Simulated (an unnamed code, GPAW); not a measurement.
**Cutoff, mesh and smearing for a 6-layer slab of Ir(111)**

Aim: the settings at which the work function of a 6-layer slab of Ir(111) stops moving.

Program: GPAW 26.7.0 and the unnamed code. Level of theory: unnamed-code plane waves; slab in vacuum with a dipole correction, relaxation, in the first sound run; inputs show where later runs differ. Results are calculated unless marked as measured.

## (1) The starting structure

The cell holds 6 atoms: 6 Ir. Its edges and angles: a = 2.715 Å, b = 2.715 Å, c = 25.085 Å, α = 90.0°, β = 90.0°, γ = 60.0°. Vacuum lies along c.

## (2) Relaxing the atoms

The atoms are relaxed first, since the surface dipole, and with it the work function, follows the positions of the outer layers. The lowest 3 atoms are held at bulk positions and keep their forces.

Contents of input.yaml:

```yaml
crystal:
  lattice:
    - [2.7152900398, 0.0, 0.0]
    - [1.3576450199, 2.3515101531, 0.0]
    - [0.0, 0.0, 25.0851251684]
  atoms:
    - { symbol: Ir, position: [0.3333333333, 0.3333333333, 0.2790498334] }
    - { symbol: Ir, position: [0.6666666667, 0.6666666667, 0.3674299001] }
    - { symbol: Ir, position: [0.0, 0.0, 0.4558099667] }
    - { symbol: Ir, position: [0.3333333333, 0.3333333333, 0.5441900333] }
    - { symbol: Ir, position: [0.6666666667, 0.6666666667, 0.6325700999] }
    - { symbol: Ir, position: [0.0, 0.0, 0.7209501666] }
kpoints:
  mp_grid: { grid: [13, 13, 1] }
hamiltonian:
  xc: pbe
scf:
  occupations: { method: fermi_dirac, width: 0.1 }
efield:
  axis: 3
  dipole_correction: true
  ramp_width: 0.05
relax:
  f_tol: 0.02
  max_steps: 60
  constraints: [{ sites: [0, 1, 2] }]
output:
  write_potential: true
  write_density: true
  volumetric_format: npy
```

Run with:

```
> dft run input.yaml --threads 4 --pin off --max-ram 8192MiB --backend cpu --events-out ev --progress --plain --runs-dir out
```

Numbers of over 12 decimals in the logs are rounded to 6 here.

The log of the run:

```text
Engine: dft, x86_64-unknown-linux-gnu
Pseudopotentials: kind: paw
Pseudopotential: Ir, paw, valence charge 17, recommended cutoff 420 eV (normal), Ir.paw
Functional definition: PBE
  parameter kappa = 0.804
  parameter beta = 0.066725
  exchange = pbe_x(kappa = kappa, mu = beta*pi^2/3)
  correlation = pbe_c(beta = beta)
Crystal: 6 atoms, lattice volume = 160.169 Å³
Basis set: ecut = 420 eV, 3149 PW (Γ), exchange–correlation on 40×40×360 points (8 copies of the dense FFT grid, shifted against one another)
Bands: 62, of which v1, the nominal top of the filled ones, is band 51 counted from 1 (50 counted from 0)
Symmetry: 6 space group operations
k-points: 21 of 169 (time reversal used)
Non-local potential: Ir, projectors of the file, l = 0: 3, l = 1: 2, l = 2: 2, l = 3: 1
PAW form: soft (Blöchl's): semilocal exchange-correlation on the pseudo side does not see the compensation charge
PAW one-centre angular grid: Ir, 590 points (default); XC on 64 Gauss nodes
Initial density: superposition of atomic densities (neutral atoms: chi_scale 0, normalization atom), corrected by the library's trained network
Initial wavefunctions: pseudopotential atomic-orbital guess
Functional: x = pbe(κ = 0.804, μ = 0.219515), c = pbe(β = 0.066725)
SCF iter   1: F=—  HF=-71610.177195 eV  |F-HF|=—  |Δ(HF+E_count)|=         —  Δρ=1.34e-2  dr2=5.04e0  ethr=1.77e-3  p=0.000 e·Å  D=2.79e-13 V/Å  ΔV_dip=-0.00 eV  dr2_dipole=7.16e-7  V_vac-E_F(+/−)=5.15/5.14 eV  ⟨swp⟩=7.7  Hψ=5607  notcnv=0  defer=9
efield: sawtooth ramp at fractional position 0.9750 (placed from the atoms, in the widest stretch of the axis that holds none; the zero of the levels goes with the place), width 0.0500; the density the first Hamiltonian is built on has a dipole p = 0.000 e·Å; the dipole correction subtracts the counter field D = 2.79e-13 V/Å, which shifts the + side's vacuum level by -0.00 eV against the − side's; the planar-averaged density in the ramp window peaks in size at 9.1e-5 e/Å³
preconditioner: auto → LDOS  [metal: Δε(μ)=0.011 eV  Ē_g=6.741 eV  σ=0.100 eV  W_gap=0.03  n_scr=20 (ndim 8)  ℏωp=21.6 eV  f_vac=0.423  D(μ)=6.59/eV (n_scr^D=50)  β→1.0]
SCF iter   2: F=—  HF=-71610.119731 eV  |F-HF|=—  |Δ(HF+E_count)|=   5.75e-2  Δρ=4.95e-3  dr2=2.61e-1  ethr=1.77e-3  p=-0.000 e·Å  D=-3.74e-5 V/Å  ΔV_dip=0.00 eV  dr2_dipole=2.19e-6  V_vac-E_F(+/−)=5.44/5.43 eV  ⟨swp⟩=1.9  Hψ=1539  notcnv=0  defer=13
SCF iter   3: F=—  HF=-71610.113410 eV  |F-HF|=—  |Δ(HF+E_count)|=   6.32e-3  Δρ=1.67e-3  dr2=1.57e-2  ethr=2.56e-4  p=-0.000 e·Å  D=-3.50e-7 V/Å  ΔV_dip=0.00 eV  dr2_dipole=6.87e-8  V_vac-E_F(+/−)=5.49/5.49 eV  ⟨swp⟩=2.0  Hψ=1365  notcnv=0  defer=18
SCF iter   4: F=—  HF=-71610.111779 eV  |F-HF|=—  |Δ(HF+E_count)|=   1.63e-3  Δρ=3.45e-4  dr2=1.19e-3  ethr=1.54e-5  p=-0.000 e·Å  D=-4.52e-6 V/Å  ΔV_dip=0.00 eV  dr2_dipole=2.76e-7  V_vac-E_F(+/−)=5.48/5.48 eV  ⟨swp⟩=2.0  Hψ=1911  notcnv=0  defer=18
SCF iter   5: F=—  HF=-71610.111767 eV  |F-HF|=—  |Δ(HF+E_count)|=   1.24e-5  Δρ=9.53e-5  dr2=2.86e-5  ethr=1.17e-6  p=0.000 e·Å  D=2.03e-6 V/Å  ΔV_dip=-0.00 eV  dr2_dipole=2.17e-9  V_vac-E_F(+/−)=5.49/5.49 eV  ⟨swp⟩=1.9  Hψ=1598  notcnv=0  defer=16
SCF iter   6: F=-71610.111768 eV  HF=-71610.111772 eV  |F-HF|=4.28e-6  |Δ(HF+E_count)|=   5.85e-6  Δρ=3.94e-5  dr2=5.69e-6  ethr=9.80e-9  p=-0.000 e·Å  D=-8.53e-7 V/Å  ΔV_dip=0.00 eV  dr2_dipole=4.56e-11  V_vac-E_F(+/−)=5.49/5.49 eV  ⟨swp⟩=14.3  Hψ=13673  notcnv=0
SCF 1 converged in 6 iterations: F = -71610.111768 eV  dr2 = 5.69e-6
  Residual-converged pass: ⟨swp⟩=1.0  Hψ=1386  notcnv=0  max |occ|·‖R‖ = 7.1e-9 eV (tolerance 1.0e-8 eV)  dr2=5.69e-6  dr2_onsite=8.13e-8  max |Δocc| = 5.8e-11
  greatest PAW one-centre occupation: 1.000 electrons in one spin orbital (limit 2), on the Ir atom at site 3 (counted from 0), in its partial waves of l = 0
relax step   1: F+E_penalty+E_count = -71610.11176814 eV  Δ(F+E_penalty+E_count) = +0.000e0 eV  max|allowed force component| = 3.469e-1 eV/Å  Δτ_max = 0.0000 Å  (6 SCF iters, dr2 threshold 1.00e-5 eV, accepted)
Initial density: handed on by an earlier stage of this run
Initial wavefunctions: those handed on with the density
iter 1 solved again at ethr=1.53e-4 eV; its pass at ethr=3.10e-3 eV (dr2=1.57e-1 eV) is discarded
SCF iter   1: F=—  HF=-71610.109776 eV  |F-HF|=—  |Δ(HF+E_count)|=         —  Δρ=8.58e-3  dr2=1.64e-1  ethr=1.53e-4  p=-0.000 e·Å  D=-5.69e-7 V/Å  ΔV_dip=0.00 eV  dr2_dipole=9.52e-2  V_vac-E_F(+/−)=5.50/5.50 eV  ⟨swp⟩=2.0  Hψ=5144  notcnv=0  defer=11
efield: sawtooth ramp at fractional position 0.9750 (handed on by an earlier solve), width 0.0500; the density the first Hamiltonian is built on has a dipole p = -0.000 e·Å; the dipole correction subtracts the counter field D = -5.69e-7 V/Å, which shifts the + side's vacuum level by +0.00 eV against the − side's; the planar-averaged density in the ramp window peaks in size at 4.3e-6 e/Å³
preconditioner: auto → LDOS  [metal: Δε(μ)=0.025 eV  Ē_g=6.695 eV  σ=0.100 eV  W_gap=0.06  n_scr=20 (ndim 8)  ℏωp=21.6 eV  f_vac=0.418  D(μ)=6.96/eV (n_scr^D=64)  β→1.0]
SCF iter   2: F=—  HF=-71610.108575 eV  |F-HF|=—  |Δ(HF+E_count)|=   1.20e-3  Δρ=1.96e-3  dr2=2.08e-2  ethr=1.53e-4  p=-0.001 e·Å  D=-5.91e-4 V/Å  ΔV_dip=0.01 eV  dr2_dipole=3.58e-3  V_vac-E_F(+/−)=5.49/5.48 eV  ⟨swp⟩=2.4  Hψ=2015  notcnv=0  defer=11
SCF iter   3: F=—  HF=-71610.110966 eV  |F-HF|=—  |Δ(HF+E_count)|=   2.39e-3  Δρ=2.17e-3  dr2=2.51e-2  ethr=2.04e-5  p=-0.000 e·Å  D=-4.37e-4 V/Å  ΔV_dip=0.01 eV  dr2_dipole=2.35e-3  V_vac-E_F(+/−)=5.49/5.48 eV  ⟨swp⟩=3.0  Hψ=2797  notcnv=0  defer=11
SCF iter   4: F=—  HF=-71610.105405 eV  |F-HF|=—  |Δ(HF+E_count)|=   5.56e-3  Δρ=6.01e-4  dr2=1.72e-3  ethr=2.04e-5  p=-0.000 e·Å  D=-3.21e-4 V/Å  ΔV_dip=0.01 eV  dr2_dipole=5.39e-4  V_vac-E_F(+/−)=5.49/5.48 eV  ⟨swp⟩=2.2  Hψ=1962  notcnv=0  defer=11
SCF iter   5: F=—  HF=-71610.105098 eV  |F-HF|=—  |Δ(HF+E_count)|=   3.06e-4  Δρ=1.44e-4  dr2=9.51e-5  ethr=1.68e-6  p=-0.000 e·Å  D=-1.94e-4 V/Å  ΔV_dip=0.00 eV  dr2_dipole=1.39e-5  V_vac-E_F(+/−)=5.49/5.48 eV  ⟨swp⟩=2.0  Hψ=1927  notcnv=0  defer=13
SCF iter   6: F=—  HF=-71610.105086 eV  |F-HF|=—  |Δ(HF+E_count)|=   1.30e-5  Δρ=4.91e-5  dr2=1.17e-5  ethr=9.33e-8  p=-0.000 e·Å  D=-7.50e-5 V/Å  ΔV_dip=0.00 eV  dr2_dipole=3.58e-7  V_vac-E_F(+/−)=5.48/5.48 eV  ⟨swp⟩=2.3  Hψ=2362  notcnv=0  defer=13
SCF iter   7: F=-71610.105084 eV  HF=-71610.105084 eV  |F-HF|=4.18e-9  |Δ(HF+E_count)|=   1.38e-6  Δρ=1.04e-5  dr2=1.81e-7  ethr=7.37e-9  p=-0.000 e·Å  D=-5.42e-5 V/Å  ΔV_dip=0.00 eV  dr2_dipole=7.16e-9  V_vac-E_F(+/−)=5.48/5.48 eV  ⟨swp⟩=13.5  Hψ=12133  notcnv=0
SCF 2 converged in 7 iterations: F = -71610.105084 eV  dr2 = 1.81e-7
  greatest PAW one-centre occupation: 1.000 electrons in one spin orbital (limit 2), on the Ir atom at site 1 (counted from 0), in its partial waves of l = 0
relax step   2: F+E_penalty+E_count = -71610.10508413 eV  Δ(F+E_penalty+E_count) = +6.684e-3 eV  max|allowed force component| = 4.383e-1 eV/Å  Δτ_max = 0.1405 Å  (7 SCF iters, dr2 threshold 7.52e-6 eV, rejected (line search))
SCF iter   1: F=—  HF=-71610.126572 eV  |F-HF|=—  |Δ(HF+E_count)|=         —  Δρ=5.31e-3  dr2=9.73e-2  ethr=5.89e-4  p=-0.000 e·Å  D=-5.44e-5 V/Å  ΔV_dip=0.00 eV  dr2_dipole=6.79e-2  V_vac-E_F(+/−)=5.48/5.48 eV  ⟨swp⟩=5.0  Hψ=3206  notcnv=0  defer=17
efield: sawtooth ramp at fractional position 0.9750 (handed on by an earlier solve), width 0.0500; the density the first Hamiltonian is built on has a dipole p = -0.000 e·Å; the dipole correction subtracts the counter field D = -5.44e-5 V/Å, which shifts the + side's vacuum level by +0.00 eV against the − side's; the planar-averaged density in the ramp window peaks in size at 4.8e-6 e/Å³
preconditioner: auto → LDOS  [metal: Δε(μ)=0.056 eV  Ē_g=6.735 eV  σ=0.100 eV  W_gap=0.14  n_scr=20 (ndim 8)  ℏωp=21.6 eV  f_vac=0.421  D(μ)=7.08/eV (n_scr^D=64)  β→1.0]
SCF iter   2: F=—  HF=-71610.125307 eV  |F-HF|=—  |Δ(HF+E_count)|=   1.26e-3  Δρ=1.07e-3  dr2=8.16e-3  ethr=9.54e-5  p=0.001 e·Å  D=8.47e-4 V/Å  ΔV_dip=-0.02 eV  dr2_dipole=2.35e-3  V_vac-E_F(+/−)=5.47/5.49 eV  ⟨swp⟩=1.9  Hψ=1875  notcnv=0  defer=17
SCF iter   3: F=—  HF=-71610.125931 eV  |F-HF|=—  |Δ(HF+E_count)|=   6.24e-4  Δρ=1.15e-3  dr2=7.31e-3  ethr=8.00e-6  p=0.000 e·Å  D=4.18e-4 V/Å  ΔV_dip=-0.01 eV  dr2_dipole=6.59e-4  V_vac-E_F(+/−)=5.48/5.49 eV  ⟨swp⟩=3.1  Hψ=2695  notcnv=0  defer=17
SCF iter   4: F=—  HF=-71610.124371 eV  |F-HF|=—  |Δ(HF+E_count)|=   1.56e-3  Δρ=3.93e-4  dr2=8.86e-4  ethr=7.17e-6  p=0.000 e·Å  D=3.28e-4 V/Å  ΔV_dip=-0.01 eV  dr2_dipole=3.12e-4  V_vac-E_F(+/−)=5.48/5.49 eV  ⟨swp⟩=2.1  Hψ=1849  notcnv=0  defer=17
SCF iter   5: F=—  HF=-71610.124233 eV  |F-HF|=—  |Δ(HF+E_count)|=   1.37e-4  Δρ=8.73e-5  dr2=4.61e-5  ethr=8.69e-7  p=0.000 e·Å  D=2.22e-4 V/Å  ΔV_dip=-0.01 eV  dr2_dipole=1.66e-5  V_vac-E_F(+/−)=5.48/5.49 eV  ⟨swp⟩=2.0  Hψ=1844  notcnv=0  defer=17
SCF iter   6: F=—  HF=-71610.124218 eV  |F-HF|=—  |Δ(HF+E_count)|=   1.50e-5  Δρ=2.66e-5  dr2=3.80e-6  ethr=4.52e-8  p=0.000 e·Å  D=1.35e-4 V/Å  ΔV_dip=-0.00 eV  dr2_dipole=5.69e-7  V_vac-E_F(+/−)=5.48/5.49 eV  ⟨swp⟩=2.3  Hψ=2144  notcnv=0  defer=17
SCF iter   7: F=—  HF=-71610.124218 eV  |F-HF|=—  |Δ(HF+E_count)|=   9.58e-8  Δρ=7.37e-6  dr2=1.01e-7  ethr=3.72e-9  p=0.000 e·Å  D=1.04e-4 V/Å  ΔV_dip=-0.00 eV  dr2_dipole=6.10e-9  V_vac-E_F(+/−)=5.49/5.49 eV  ⟨swp⟩=2.3  Hψ=2164  notcnv=0  defer=17
SCF iter   8: F=-71610.124218 eV  HF=-71610.124218 eV  |F-HF|=6.66e-9  |Δ(HF+E_count)|=   2.82e-8  Δρ=2.11e-6  dr2=1.33e-8  ethr=9.80e-11  p=0.000 e·Å  D=8.54e-5 V/Å  ΔV_dip=-0.00 eV  dr2_dipole=1.88e-10  V_vac-E_F(+/−)=5.49/5.49 eV  ⟨swp⟩=11.9  Hψ=10581  notcnv=0
SCF 3 converged in 8 iterations: F = -71610.124218 eV  dr2 = 1.33e-8
  greatest PAW one-centre occupation: 1.000 electrons in one spin orbital (limit 2), on the Ir atom at site 2 (counted from 0), in its partial waves of l = 0
relax step   3: F+E_penalty+E_count = -71610.12421820 eV  Δ(F+E_penalty+E_count) = -1.245e-2 eV  max|allowed force component| = 1.326e-2 eV/Å  Δτ_max = 0.0562 Å  (8 SCF iters, accepted)
NSCF: frozen V_eff on 21 k-points
the band table was solved once a step of the walk had ended and its energy, with any forces and stress, was formed, with the checks that follow a solve (6658 applications of the Hamiltonian). They found nothing against the state; the energy, forces and stress were not computed again (output.eigenvalues in the input reference)
WARN: The output density's exchange-correlation potential varies sharply where the density is thin. Do not read a vacuum level from v_tot or v_xc, or from such a field of the output density. On a cell that repeats whose density bears no net charge and no dipole along the vacuum's axis use v_es (v_loc + v_h of the components); under efield.dipole_correction with no amplitude use v_es + v_field, which holds any externa [...]
SCF converged after 8 iterations
Free energy (F): -71610.124218 eV
Harris-Foulkes:  -71610.124218 eV  (|F-HF|=6.66e-9)
Internal energy: -71609.893876 eV  (E = F + TS)
E sigma→0 (E₀):  -71610.009047 eV
Entropy (-TS):   -0.230342 eV (-38.390 meV/atom)
Fermi energy:    11.074963 eV
Dipole field:    D = 0.000106 V/Å  (p = 0.000094 e·Å, saw-weighted, corrected)
Work function:   Φ+ = 5.4863 eV   Φ− = 5.4890 eV
Levels:          The Fermi level and band energies are counted from a zero that moves with the ramp; work functions are not
--- Per-component energies (eV) ---
  E_band       = -1972.612124
  E_kinetic    = 3732.569429
  E_local      = -143654.279552  (includes V_loc(G=0)·N_el)
  E_nonlocal   = 436.881641
  E_hartree    = 70349.879881
  E_xc         = -1604.717349
  E_vxc        = -1796.304088  (∫ρ·V_xc dr)
  E_paw        = -55340.399414  (= ΣΔE_a)
  E_vpaw       = -1391.247330  (= ΣTr[D̂ρ^β])
  E_aug_tail   = 0.000331  (compensation charges beyond the density's cutoff)
  E_efield     = 0.000000  (sawtooth field / dipole correction)
  E_vefield    = -0.000243  (∫n·V_field dr)
  E_ewald      = 54470.171156
  E_smearing   = -0.230342  (= −TS)
  E_closure    = -0.000000  (closes the sum)
  Σ components = -71610.124218   (vs F -71610.124218, Δ=0.00e0)
--- Forces (eV/Å), atoms counted from 1 ---
  atom   1  Ir     0.00000000    -0.00000000     0.15232251
  atom   2  Ir    -0.00000000    -0.00000000    -0.28278960
  atom   3  Ir     0.00000000     0.00000000     0.10497816
  atom   4  Ir    -0.00000000    -0.00000000     0.01325783
  atom   5  Ir    -0.00000000     0.00000000     0.00558739
  atom   6  Ir     0.00000000     0.00000000     0.00660168
  max |Σ_I F_I| component: 4.20e-5 eV/Å
--- Band table (eV; the first three rows and the last of 21) ---
  k-point 0: bands = [... 47 lower, 9.8587, 9.8587, 9.8983, 9.8983, 10.2402, 10.2402, 10.7069, 10.8567, ... 7 higher]
  k-point 1: bands = [... 47 lower, 9.5262, 9.5782, 9.8578, 9.9520, 10.0862, 10.1574, 10.2870, 10.5516, ... 7 higher]
  k-point 2: bands = [... 47 lower, 8.9935, 9.2132, 9.3855, 9.5547, 9.8894, 10.0605, 10.3446, 10.8852, ... 7 higher]
  k-point 20: bands = [... 47 lower, 9.8446, 10.8433, 11.1049, 11.4518, 11.5713, 11.5928, 11.8406, 15.7185, ... 7 higher]
--- Relaxed structure (3 steps of the walk, 2 accepted, 0 SCFs on fresh bases) ---
  F+E_penalty+E_count = -71610.12421820 eV   max|allowed force component| = 1.326e-2 eV/Å
  atoms:
    - { symbol: Ir, position: [0.333333, 0.333333, 0.279050] }
    - { symbol: Ir, position: [0.666667, 0.666667, 0.3674299001] }
    - { symbol: Ir, position: [0.0, 0.0, 0.455810] }
    - { symbol: Ir, position: [0.333333, 0.333333, 0.545811] }
    - { symbol: Ir, position: [0.666667, 0.666667, 0.634810] }
    - { symbol: Ir, position: [1.7949477056165494e-18, 0, 0.722466] }
```

It took 8.7 s on 4 threads of AMD EPYC 9R14 (Zen 4), shared host; peak memory 0.66 GiB.

Relaxation path:

```tsv
step	energy less that of the first step (eV)	largest force component (eV/Å)
1	0.0000	0.3469
2	0.0067	0.4383
3	-0.0124	0.0133
```

Relaxation step 2 was tried and not accepted.

Forces are held to the 6 operations that the run works with; a distortion that breaks them can't arise in this run.

The atoms that moved most (Å):

```tsv
atom	dx	dy	dz	length
Ir5	0.000	0.000	0.056	0.056
Ir4	0.000	0.000	0.041	0.041
Ir6	0.000	0.000	0.038	0.038
```

The relaxed structure:

```xyz
6
Lattice="2.7153 0.0000 0.0000 1.3576 2.3515 0.0000 0.0000 0.0000 25.0851" Properties=species:S:1:pos:R:3
Ir    1.3576    0.7838    7.0000
Ir    2.7153    1.5677    9.2170
Ir    0.0000    0.0000   11.4341
Ir    1.3576    0.7838   13.6917
Ir    2.7153    1.5677   15.9243
Ir    0.0000    0.0000   18.1231
```

This step gave:

```yaml
free_energy: -71610.1242 eV
smearing_term_ts: 0.2303 eV
symmetry_operations: 6
upper_work_function: 5.486 eV
lower_work_function: 5.489 eV
dipole_along_the_normal: 9.38e-5 e·Å
dipole_field: 1.06e-4 V/Å
vacuum_level_above: 16.56 eV
vacuum_level_below: 16.56 eV
```

The electrostatic potential energy of an electron (with the applied field's), less the Fermi level, planar mean oscillates, so the rows of the table below give means over windows of 2.23 Å about each position, cut where the curve ends. Its maxima inside the range that stand out by 2 % of the span (Å: eV): 8.1: -1.77, 10.3: -2.04, 12.5: -1.63, 14.8: -1.91, 17.0: -2.01. Its minima: 7.0: -24.3, 9.2: -24.9, 11.4: -24.9, 13.7: -24.8, 15.9: -24.9, 18.1: -24.4.

Table of electrostatic potential energy of an electron (with the applied field's), less the Fermi level, planar mean by z; means over each step:

```tsv
z (Å)	electrostatic potential energy of an electron (with the applied field's), less the Fermi level, planar mean (eV)
1.11	5.49
3.34	5.48
5.57	-0.0779
7.80	-13.3
10.03	-13.6
12.26	-13.1
14.49	-13.4
16.72	-13.7
18.95	-7.61
21.18	5.42
23.41	5.49
```

The valence density, planar mean oscillates, so the rows of the table below give means over windows of 2.23 Å about each position, cut where the curve ends. Its maxima inside the range that stand out by 2 % of the span (Å: e/Å³): 7.0: 2.21, 9.2: 2.22, 11.4: 2.22, 13.7: 2.21, 15.9: 2.22, 18.1: 2.21. Its minima: 8.1: 0.384, 10.3: 0.381, 12.5: 0.359, 14.8: 0.374, 17.0: 0.392.

The valence density, planar mean by z; means over each step:

z (Å), valence density, planar mean (e/Å³) and a bar:
```
     1.11       0.00 
     3.34       0.00 
     5.57       0.31 ########
     7.80       1.20 ##############################
    10.03       1.20 ##############################
    12.26       1.17 #############################
    14.49       1.19 #############################
    16.72       1.22 ##############################
    18.95       0.86 #####################
    21.18       0.00 
    23.41       0.00
```

The relaxation lowered the energy of the cell by 0.0125 eV.

(Part 1 of 3 ends here.)

[Logs are printed without paths, hosts, clocks, repeated set-up lines and the standing remarks that a program may print on its own settings, such as how far it seeks lower states.]

[Hosts, paths, dates, database ids (printed as entryN), source tags and the programs' standing remarks are cut or masked in the printed files.]
